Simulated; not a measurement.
**Au(111) / 5.5 Å vacuum / Ti(0001) under bias**

The cell holds 21 atoms: 11 Au and 10 Ti. Its edges and angles: a = 2.884 Å, b = 2.884 Å, c = 65.113 Å, α = 90.0°, β = 90.0°, γ = 120.0°. It derives from Au and Ti. Regions: left lead, 11 atoms (11 Au); right lead, 10 atoms (10 Ti). Vacuum lies along c.

```
method                    : plane-wave DFT, PBE, PAW files; density and current solved under bias between two reservoirs (Landauer), atoms on ideal sites; PAW set soft_1 (and 2 further levels or steps)
program                   : unnamed code
settings of one run       : cutoff 420 eV, 8×8×1 k-mesh, Fermi-Dirac occupations, smearing width 0.1 eV, left face Au(111), right face Ti(0001), gap 5.5 A, plane to plane, PAW set soft 1
cost                      : 2 runs, 47 min in all on 4 threads of Arm Neoverse V1, shared host (the runs of this entry)
notes                     : The program’s warnings: xc potential rough in thin density. Spin-orbit coupling is left out, which matters for Au.
conductance at 0 V        : 8.2e13 S/m²
current density at -1 V   : -5.35e13 A/m²
current density at -0.5 V : -3.60e13 A/m²
current density at 0.5 V  : 3.01e13 A/m²
current density at 1 V    : 4.80e13 A/m²
voltage drop at 1 V       : 0.964 V
```

The junction passes 4.8e13 A/m² at 1 V and has a conductance of 8.2e13 S/m² at 0 V. With 0.077 G0 per surface cell the junction lies between tunnelling and contact.

[Logs are printed without paths, hosts, clocks, repeated set-up lines and the standing remarks that a program may print on its own settings, such as how far it seeks lower states.]

[Hosts, paths, dates, database ids (printed as entryN), source tags and the programs' standing remarks are cut or masked in the printed files.]
